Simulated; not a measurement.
## Stack of Ga2S2 under alpha-Ga2S3 ferroelectric layer, shifted by a third of the diagonal in a perpendicular field

What dipole does a perpendicular field induce in the stack of Ga2S2 under alpha-Ga2S3 ferroelectric layer, shifted by a third of the diagonal, and does the gap follow? A positive field points along +c.

Calculated with an electronic-structure code; plane-wave DFT, PBE-D3(BJ), built-in PAW.

**1. The structure**

The cell holds 9 atoms: 5 S and 4 Ga. Its edges and angles: a = 3.619 Å, b = 3.619 Å, c = 58.243 Å, α = 90.0°, β = 90.0°, γ = 120.0°. Regions: layer 1: Ga2S2, 4 atoms (2 S and 2 Ga); layer 2: alpha-Ga2S3 ferroelectric layer, 5 atoms (3 S and 2 Ga). Vacuum lies along c.

**2. Relaxing the slab**

The starting cell is a guess, so the in-plane lattice and the atoms are relaxed first, with the slab cut off from its images along the normal.

Input file input.yaml:

```yaml
crystal:
  lattice:
    - [3.619, 0.0, 0.0]
    - [-1.8095, 3.1341459363, 0.0]
    - [0.0, 0.0, 58.2430370973]
  atoms:
    - { symbol: S, position: [0.3333333333, 0.6666666667, 0.3828783853] }
    - { symbol: Ga, position: [0.0, 0.0, 0.4000371026] }
    - { symbol: Ga, position: [0.0, 0.0, 0.4419305223] }
    - { symbol: S, position: [0.3333333333, 0.6666666667, 0.4590892396] }
    - { symbol: S, position: [0.3333333333, 0.6666666667, 0.5105975425] }
    - { symbol: Ga, position: [0.6666666667, 0.3333333333, 0.529956159] }
    - { symbol: S, position: [0.6666666667, 0.3333333333, 0.5689307749] }
    - { symbol: Ga, position: [0.0, 0.0, 0.5956598218] }
    - { symbol: S, position: [0.3333333333, 0.6666666667, 0.6171216147] }
  periodic: [true, true, false]
kpoints:
  mp_grid: { grid: [12, 12, 1] }
hamiltonian:
  xc: pbe
  dispersion: d3bj
scf:
  occupations: { method: fermi_dirac, width: 0.05 }
  convergence: { dr2_threshold: 1.0e-09 }
relax:
  f_tol: 0.004
  max_steps: 90
  cell: {}
output:
  write_potential: true
  write_density: true
  volumetric_format: npy
```

Launch:

```bash
$ dft run input.yaml --threads 4 --pin off --max-ram 6144MiB --backend cpu --events-out ev --progress --plain --runs-dir out
```

Numbers of over 12 decimals in the logs are rounded to 6 here.

The program printed:

```text
Warning: relax.cell: scf.convergence.dr2_threshold = 1e-9 eV is looser than the 1.61003746502e-10 eV advised for a relaxation that steers and ends on the stress (1e-10 eV for each atom of the cell: 9, times the square of relax.cell.stress_2d_tol = 0.05 N/m over 23.6 Å (the atoms' height at the walk's start and 5 Å past either face), 2.115e-2 GPa, over a crystal's default 0.05). What an SCF threshold leaves in a stress goes as its square root, and in the free energy as the threshold itself, and one threshold admits the most on a small cell: [figures from the program's tests cut] Set scf.convergence.dr2_threshold to 1.61003746502e-10 eV or tighter. [rest of the remark cut]
Engine: dft, x86_64-unknown-linux-gnu
Pseudopotentials: kind: paw
Pseudopotential: S, paw, valence charge 6, recommended cutoff 420 eV (normal), S.paw
Pseudopotential: Ga, paw, valence charge 13, recommended cutoff 420 eV (normal), Ga.paw
Functional definition: PBE
  parameter kappa = 0.804
  parameter beta = 0.066725
  exchange = pbe_x(kappa = kappa, mu = beta*pi^2/3)
  correlation = pbe_c(beta = beta)
Crystal: 9 atoms, lattice volume = 660.620 Å³
Basis set: ecut = 420 eV, 12699 PW (Γ), exchange–correlation on 50×50×800 points (8 copies of the dense FFT grid, shifted against one another)
Bands: 50, of which v1, the nominal top of the filled ones, is band 41 counted from 1 (40 counted from 0)
Symmetry: 6 space group operations
Space group: P3m1 (ITA 156), of the structure as read, at distance tolerance 8.7e-5 Å
k-points: 19 of 144 (time reversal used)
Non-local potential: S, projectors of the file, l = 0: 2, l = 1: 2, l = 2: 2
Non-local potential: Ga, projectors of the file, l = 0: 2, l = 1: 2, l = 2: 3, l = 3: 1
PAW form: soft (Blöchl's): semilocal exchange-correlation on the pseudo side does not see the compensation charge
PAW one-centre angular grid: S, 110 points (default); XC on 64 Gauss nodes
PAW one-centre angular grid: Ga, 590 points (default); XC on 64 Gauss nodes
Initial density: superposition of atomic densities (neutral atoms: chi_scale 0, normalization atom), corrected by the library's trained network
Initial wavefunctions: pseudopotential atomic-orbital guess
Functional: x = pbe(κ = 0.804, μ = 0.219515), c = pbe(β = 0.066725)
SCF iter   1: F=—  HF=-19649.862626 eV  |F-HF|=—  |Δ(HF+E_count)|=         —  Δρ=1.01e-3  dr2=9.28e-2  ethr=1.77e-3  ⟨swp⟩=14.4  Hψ=5838  notcnv=0  defer=5
preconditioner: auto → Resta (q_TF=auto, 1.927 Å⁻¹)  ε∞=1.9  [insulator: Δε(μ)=1.560 eV  Ē_g=13.800 eV  σ=0.050 eV  W_gap=1.00  n_scr=34 (ndim 8)  ℏωp=13.1 eV  f_vac=0.705  D(μ)=0.00/eV (n_scr^D=0)  ε∞_Penn≈1.9  vacuum switching on, ρ_ref=1.4e-2 e/Å³]
SCF iter   2: F=—  HF=-19649.878178 eV  |F-HF|=—  |Δ(HF+E_count)|=   1.56e-2  Δρ=1.65e-3  dr2=2.94e-1  ethr=1.13e-4  ⟨swp⟩=5.0  Hψ=2236  notcnv=0  defer=49
SCF iter   3: F=—  HF=-19649.852328 eV  |F-HF|=—  |Δ(HF+E_count)|=   2.59e-2  Δρ=3.89e-4  dr2=8.11e-3  ethr=1.13e-4  ⟨swp⟩=3.8  Hψ=1365  notcnv=0  defer=41
SCF iter   4: F=—  HF=-19649.852345 eV  |F-HF|=—  |Δ(HF+E_count)|=   1.72e-5  Δρ=2.61e-4  dr2=2.30e-3  ethr=9.89e-6  ⟨swp⟩=3.0  Hψ=1497  notcnv=0  defer=41
SCF iter   5: F=—  HF=-19649.852440 eV  |F-HF|=—  |Δ(HF+E_count)|=   9.49e-5  Δρ=1.11e-4  dr2=1.12e-4  ethr=2.81e-6  ⟨swp⟩=2.3  Hψ=1296  notcnv=0  defer=41
SCF iter   6: F=—  HF=-19649.852559 eV  |F-HF|=—  |Δ(HF+E_count)|=   1.19e-4  Δρ=5.55e-5  dr2=1.95e-5  ethr=1.37e-7  ⟨swp⟩=3.1  Hψ=1842  notcnv=0  defer=41
SCF iter   7: F=—  HF=-19649.852621 eV  |F-HF|=—  |Δ(HF+E_count)|=   6.25e-5  Δρ=2.05e-5  dr2=5.85e-6  ethr=2.38e-8  ⟨swp⟩=2.4  Hψ=1754  notcnv=0  defer=41
SCF iter   8: F=—  HF=-19649.852581 eV  |F-HF|=—  |Δ(HF+E_count)|=   4.07e-5  Δρ=6.32e-6  dr2=3.93e-7  ethr=7.13e-9  ⟨swp⟩=2.9  Hψ=1912  notcnv=0  defer=42
SCF iter   9: F=—  HF=-19649.852581 eV  |F-HF|=—  |Δ(HF+E_count)|=   2.63e-7  Δρ=2.67e-6  dr2=4.31e-8  ethr=4.80e-10  ⟨swp⟩=3.0  Hψ=1810  notcnv=0  defer=42
SCF iter  10: F=—  HF=-19649.852581 eV  |F-HF|=—  |Δ(HF+E_count)|=   1.39e-7  Δρ=9.80e-7  dr2=8.89e-9  ethr=5.26e-11  ⟨swp⟩=2.9  Hψ=1893  notcnv=0  defer=42
SCF iter  11: F=—  HF=-19649.852581 eV  |F-HF|=—  |Δ(HF+E_count)|=   2.63e-8  Δρ=4.08e-7  dr2=8.04e-9  ethr=1.08e-11  ⟨swp⟩=2.7  Hψ=1852  notcnv=0  defer=42
SCF iter  12: F=—  HF=-19649.852581 eV  |F-HF|=—  |Δ(HF+E_count)|=   3.05e-9  Δρ=2.54e-7  dr2=2.15e-9  ethr=9.81e-12  ⟨swp⟩=2.3  Hψ=1135  notcnv=0  defer=42
SCF iter  13: F=-19649.852581 eV  HF=-19649.852581 eV  |F-HF|=1.20e-9  |Δ(HF+E_count)|=  4.66e-10  Δρ=1.03e-7  dr2=2.13e-10  ethr=1.22e-12  ⟨swp⟩=9.9  Hψ=6798  notcnv=0
SCF 1 converged in 13 iterations: F = -19649.852581 eV  dr2 = 2.13e-10
  greatest PAW one-centre occupation: 0.996 electrons in one spin orbital (limit 2), on the Ga atom at site 7 (counted from 0), in its partial waves of l = 2
relax step   1: F+E_penalty+E_count = -19649.85258098 eV  Δ(F+E_penalty+E_count) = +0.000e0 eV  max|allowed force component| = 1.192e0 eV/Å  Δτ_max = 0.0000 Å  P = -1.398 N/m  Ω = 660.620 Å³  fix = [c, alpha, beta]  reactions: c +0.000 N/m  (13 SCF iters, accepted)
Crystal: 9 atoms, lattice volume = 661.375 Å³
Basis set: ecut = 420 eV, 12771 PW (Γ), exchange–correlation on 50×50×800 points (8 copies of the dense FFT grid, shifted against one another)
Initial density: handed on by an earlier stage of this run
Initial wavefunctions: those handed on with the density
iter 1 solved again at ethr=1.13e-4 eV; its pass at ethr=3.10e-3 eV (dr2=9.24e-2 eV) is discarded
SCF iter   1: F=—  HF=-19650.117589 eV  |F-HF|=—  |Δ(HF+E_count)|=         —  Δρ=5.26e-3  dr2=9.46e-2  ethr=1.13e-4  ⟨swp⟩=3.5  Hψ=5784  notcnv=0
preconditioner: auto → Resta (q_TF=auto, 1.927 Å⁻¹)  ε∞=1.9  [insulator: Δε(μ)=1.380 eV  Ē_g=13.830 eV  σ=0.050 eV  W_gap=1.00  n_scr=34 (ndim 8)  ℏωp=13.1 eV  f_vac=0.705  D(μ)=0.00/eV (n_scr^D=0)  ε∞_Penn≈1.9  vacuum switching on, ρ_ref=1.4e-2 e/Å³]
SCF iter   2: F=—  HF=-19650.108880 eV  |F-HF|=—  |Δ(HF+E_count)|=   8.71e-3  Δρ=2.45e-3  dr2=3.46e-2  ethr=1.13e-4  ⟨swp⟩=4.1  Hψ=1728  notcnv=0  defer=6
SCF iter   3: F=—  HF=-19650.111618 eV  |F-HF|=—  |Δ(HF+E_count)|=   2.74e-3  Δρ=1.55e-3  dr2=5.73e-2  ethr=4.22e-5  ⟨swp⟩=4.3  Hψ=1966  notcnv=0  defer=6
SCF iter   4: F=—  HF=-19650.105997 eV  |F-HF|=—  |Δ(HF+E_count)|=   5.62e-3  Δρ=3.71e-4  dr2=5.69e-3  ethr=4.22e-5  ⟨swp⟩=2.8  Hψ=1377  notcnv=0  defer=55
SCF iter   5: F=—  HF=-19650.105553 eV  |F-HF|=—  |Δ(HF+E_count)|=   4.44e-4  Δρ=1.46e-4  dr2=4.18e-4  ethr=6.94e-6  ⟨swp⟩=2.4  Hψ=1203  notcnv=0  defer=55
[...]
SCF 3 converged in 14 iterations: F = -19650.167884 eV  dr2 = 1.55e-10
relax step   3: F+E_penalty+E_count = -19650.16788425 eV  Δ(F+E_penalty+E_count) = -6.229e-2 eV  max|allowed force component| = 2.361e-1 eV/Å  Δτ_max = 0.1607 Å  P = -0.421 N/m  Ω = 657.941 Å³  energy of the carried Pulay correction = +1.536e-4 eV  fix = [c, alpha, beta]  reactions: c -0.000 N/m  (14 SCF iters, accepted)
[...]
relax step   4: F+E_penalty+E_count = -19650.17154140 eV  Δ(F+E_penalty+E_count) = -3.657e-3 eV  max|allowed force component| = 3.311e-1 eV/Å  Δτ_max = 0.2000 Å  P = +0.982 N/m  Ω = 645.585 Å³  energy of the carried Pulay correction = +8.703e-4 eV  fix = [c, alpha, beta]  reactions: c +0.000 N/m  (12 SCF iters, accepted)
[...]
relax step   5: F+E_penalty+E_count = -19650.19383326 eV  Δ(F+E_penalty+E_count) = -2.229e-2 eV  max|allowed force component| = 3.219e-2 eV/Å  Δτ_max = 0.0808 Å  P = +0.051 N/m  Ω = 652.494 Å³  energy of the carried Pulay correction = +4.679e-4 eV  fix = [c, alpha, beta]  reactions: c +0.000 N/m  (13 SCF iters, accepted)
[...]
relax step   6: F+E_penalty+E_count = -19650.19396450 eV  Δ(F+E_penalty+E_count) = -1.312e-4 eV  max|allowed force component| = 7.633e-3 eV/Å  Δτ_max = 0.0067 Å  P = -0.012 N/m  Ω = 652.467 Å³  energy of the carried Pulay correction = +4.695e-4 eV  fix = [c, alpha, beta]  reactions: c -0.000 N/m  (9 SCF iters, accepted)
[...]
relax step   7: F+E_penalty+E_count = -19650.19397186 eV  Δ(F+E_penalty+E_count) = -7.353e-6 eV  max|allowed force component| = 7.088e-4 eV/Å  Δτ_max = 0.0019 Å  P = -0.001 N/m  Ω = 652.444 Å³  energy of the carried Pulay correction = +4.708e-4 eV  fix = [c, alpha, beta]  reactions: c -0.000 N/m  (7 SCF iters, accepted)
Initial wavefunctions: pseudopotential atomic-orbital guess (no wavefunctions were taken with the density)
iter 1 solved again at ethr=1.68e-7 eV; its pass at ethr=3.10e-3 eV (dr2=1.38e-4 eV) is discarded
SCF iter   1: F=—  HF=-19650.193382 eV  |F-HF|=—  |Δ(HF+E_count)|=         —  Δρ=7.40e-6  dr2=1.41e-7  ethr=1.68e-7  ⟨swp⟩=5.8  Hψ=10282  notcnv=0
preconditioner: auto → Resta (q_TF=auto, 1.931 Å⁻¹)  ε∞=1.9  [insulator: Δε(μ)=1.582 eV  Ē_g=13.826 eV  σ=0.050 eV  W_gap=1.00  n_scr=34 (ndim 8)  ℏωp=13.2 eV  f_vac=0.697  D(μ)=0.00/eV (n_scr^D=0)  ε∞_Penn≈1.9  vacuum switching on, ρ_ref=1.4e-2 e/Å³]
SCF iter   2: F=—  HF=-19650.193497 eV  |F-HF|=—  |Δ(HF+E_count)|=   1.15e-4  Δρ=6.18e-6  dr2=1.10e-7  ethr=1.71e-10  ⟨swp⟩=4.2  Hψ=2927  notcnv=0
SCF iter   3: F=—  HF=-19650.193497 eV  |F-HF|=—  |Δ(HF+E_count)|=   4.31e-8  Δρ=1.30e-6  dr2=8.68e-8  ethr=1.35e-10  ⟨swp⟩=2.0  Hψ=1723  notcnv=0
SCF iter   4: F=—  HF=-19650.193497 eV  |F-HF|=—  |Δ(HF+E_count)|=   1.85e-9  Δρ=1.09e-6  dr2=1.02e-7  ethr=1.06e-10  ⟨swp⟩=3.9  Hψ=2013  notcnv=0
SCF iter   5: F=—  HF=-19650.193497 eV  |F-HF|=—  |Δ(HF+E_count)|=   9.86e-9  Δρ=3.45e-7  dr2=5.58e-9  ethr=1.06e-10  ⟨swp⟩=2.0  Hψ=1035  notcnv=0
SCF iter   6: F=-19650.193497 eV  HF=-19650.193497 eV  |F-HF|=7.57e-10  |Δ(HF+E_count)|=  4.95e-10  Δρ=1.22e-7  dr2=1.79e-10  ethr=1.22e-12  ⟨swp⟩=13.1  Hψ=8654  notcnv=0
SCF 8 converged in 6 iterations: F = -19650.193497 eV  dr2 = 1.79e-10
relax step   8: F+E_penalty+E_count = -19650.19349673 eV  Δ(F+E_penalty+E_count) = +4.751e-4 eV  max|allowed force component| = 7.535e-4 eV/Å  Δτ_max = 0.0000 Å  P = -0.000 N/m  Ω = 652.444 Å³  fix = [c, alpha, beta]  reactions: c -0.000 N/m  stress off target by 3.11e-4 N/m on what of the cell is left free  SCF on the basis re-selected at this cell (its energy is not comparable with the rows above)  (6 SCF iters)
basis re-selected at this cell: Δ(F+E_penalty+E_count) = +4.751e-4 eV, ΔP = +0.001 N/m vs the last step (what re-selecting the basis moved, of the pressure what is left beyond the Pulay correction that the steps carried, after the strain that the cell walked since its last selection, with what the two solves' SCF thresholds leave and, on support functions, any second-order correction that the steps lacked; it is no m [...]
WARN: The output density's exchange-correlation potential varies sharply where the density is thin. Do not read a vacuum level from v_tot or v_xc, or from such a field of the output density. On a cell that repeats whose density bears no net charge and no dipole along the vacuum's axis use v_es (v_loc + v_h of the components); under efield.dipole_correction with no amplitude use v_es + v_field, which holds any externa [...]
SCF converged after 6 iterations
Free energy (F): -19650.193497 eV
Harris-Foulkes:  -19650.193497 eV  (|F-HF|=7.57e-10)
Internal energy: -19650.193497 eV  (E = F + TS)
E sigma→0 (E₀):  -19650.193497 eV
Entropy (-TS):   -0.000000 eV (-0.000 meV/atom)
Fermi energy:    -5.261800 eV
--- Per-component energies (eV) ---
  E_band       = -1322.822912
  E_kinetic    = 995.358474
  E_local      = -494722.046284  (includes V_loc(G=0)·N_el)
  E_nonlocal   = 1848.749263
  E_hartree    = 246452.287195
  E_xc         = -759.358934
  E_vxc        = -666.015261  (∫ρ·V_xc dr)
  E_paw        = -10964.999505  (= ΣΔE_a)
  E_vpaw       = -1683.441461  (= ΣTr[D̂ρ^β])
  E_aug_tail   = -0.000432  (compensation charges beyond the density's cutoff)
  E_ewald      = 237502.033034
  E_disp       = -2.216307  (pairwise vdW)
  E_smearing   = -0.000000  (= −TS)
  E_closure    = -0.000000  (closes the sum)
  Σ components = -19650.193497   (vs F -19650.193497, Δ=0.00e0)
--- Forces (eV/Å), atoms counted from 1 ---
  atom   1  S      0.00000000     0.00000000    -0.00029027
  atom   2  Ga    -0.00000000    -0.00000000    -0.00001513
  atom   3  Ga     0.00000000    -0.00000000    -0.00025184
  atom   4  S      0.00000000     0.00000000    -0.00005550
  atom   5  S      0.00000000    -0.00000000     0.00026873
  atom   6  Ga     0.00000000     0.00000000    -0.00057070
  atom   7  S      0.00000000    -0.00000000     0.00046336
  atom   8  Ga     0.00000000    -0.00000000     0.00075301
  atom   9  S      0.00000000     0.00000000    -0.00030580
  max |Σ_I F_I| component: 4.15e-6 eV/Å
--- 2D stress c σ (N/m, compression-positive) ---
       -0.000311      -0.000000      -0.000000
       -0.000000      -0.000311      -0.000000
       -0.000000      -0.000000      -0.000000
  P = ½ c Tr σ = -0.0003 N/m
--- Band table (eV; the first three rows and the last of 19) ---
  k-point 0: bands = [... 37 lower, -6.3715, -6.3715, -6.2574, -6.2574, -4.4741, -4.1618, -3.3530, -2.9291, ... 5 higher]
  k-point 1: bands = [... 37 lower, -6.8764, -6.6710, -6.4325, -6.1061, -4.0674, -3.7910, -2.9740, -2.6203, ... 5 higher]
  k-point 2: bands = [... 37 lower, -7.0964, -6.9202, -6.8494, -6.0654, -3.5093, -3.3410, -3.0900, -2.5200, ... 5 higher]
  k-point 18: bands = [... 37 lower, -8.3477, -8.3288, -8.0053, -6.4920, -4.2488, -3.5811, -3.1011, -2.8115, ... 5 higher]
  the weakly bound empty levels are not read free of the cell's end (no_gap_told)
--- Relaxed structure (7 steps of the walk, 7 accepted, 1 SCFs on fresh bases) ---
  F+E_penalty+E_count = -19650.19349673 eV   max|allowed force component| = 7.535e-4 eV/Å   (the final SCF, on the basis selected at the relaxed cell)
  cell:  # Å, volume = 652.4437 Å³
    - [3.596534, -1.662794366152826e-18, 0]
    - [-1.798267, 3.114690, 0]
    - [0, 0, 58.2430370973]
  atoms:
    - { symbol: S, position: [0.333333, 0.666667, 0.374957] }
    - { symbol: Ga, position: [-9.046261682160823e-17, 1.7818394222658293e-17, 0.393669] }
    - { symbol: Ga, position: [-9.046261682160823e-17, 1.7818394222658293e-17, 0.435724] }
    - { symbol: S, position: [0.333333, 0.666667, 0.454408] }
    - { symbol: S, position: [0.333333, 0.666667, 0.517711] }
    - { symbol: Ga, position: [0.666667, 0.333333, 0.535963] }
    - { symbol: S, position: [0.666667, 0.333333, 0.573766] }
    - { symbol: Ga, position: [-9.046261682160823e-17, 1.7818394222658293e-17, 0.600133] }
    - { symbol: S, position: [0.333333, 0.666667, 0.619871] }
```

Run time: 3.3 min. Hardware: 4 threads of Intel Xeon at 2.70GHz, shared host; peak memory 1.4 GiB.

Relaxation path:

| step | energy less that of the first step (eV) | largest force component (eV/Å) | volume (Å³) |
| --- | --- | --- | --- |
| 1 | 0.0000 | 1.1924 | 660.62 |
| 2 | -0.2530 | 0.3716 | 661.37 |
| 3 | -0.3153 | 0.2361 | 657.94 |
| 4 | -0.3190 | 0.3311 | 645.58 |
| 5 | -0.3413 | 0.0322 | 652.49 |
| 6 | -0.3414 | 0.0076 | 652.47 |
| 7 | -0.3414 | 0.0007 | 652.44 |
| 8* | -0.3409 | 0.0008 | 652.44 |

Relaxation steps marked * repeat the geometry before them on a plane-wave basis chosen anew for their cell, so energy and pressure can jump there.

Forces are held to the 6 operations that the run works with; a distortion that breaks them can't arise in this run.

```
cell as run  before  after  change
      a (Å)   3.619  3.597  -0.6 %
      b (Å)   3.619  3.597  -0.6 %
```

The atoms that moved most (Å, along periodic axes as changes of fractional coordinates times the final cell, across vacuum about the mean position):

```
atom     dx     dy      dz  length
  S1  0.000  0.000  -0.461   0.461
  S5  0.000  0.000   0.414   0.414
 Ga2  0.000  0.000  -0.371   0.371
 Ga3  0.000  0.000  -0.361   0.361
 Ga6  0.000  0.000   0.350   0.350
  S7  0.000  0.000   0.282   0.282
  S4  0.000  0.000  -0.273   0.273
 Ga8  0.000  0.000   0.261   0.261
```

The lattice constant a goes from 3.619 to 3.597 Å.

(Continued in part 2 of 2.)

[Logs are printed without paths, hosts, clocks, repeated set-up lines and the standing remarks that a program may print on its own settings, such as how far it seeks lower states.]

[Hosts, paths, dates, database ids (printed as entryN), source tags and the programs' standing remarks are cut or masked in the printed files.]

[Maps of the electrostatic potential energy from the program leave out the sawtooth potential of an applied field or a dipole correction, so their vacuum need not be flat; planar profiles and work functions include it.]
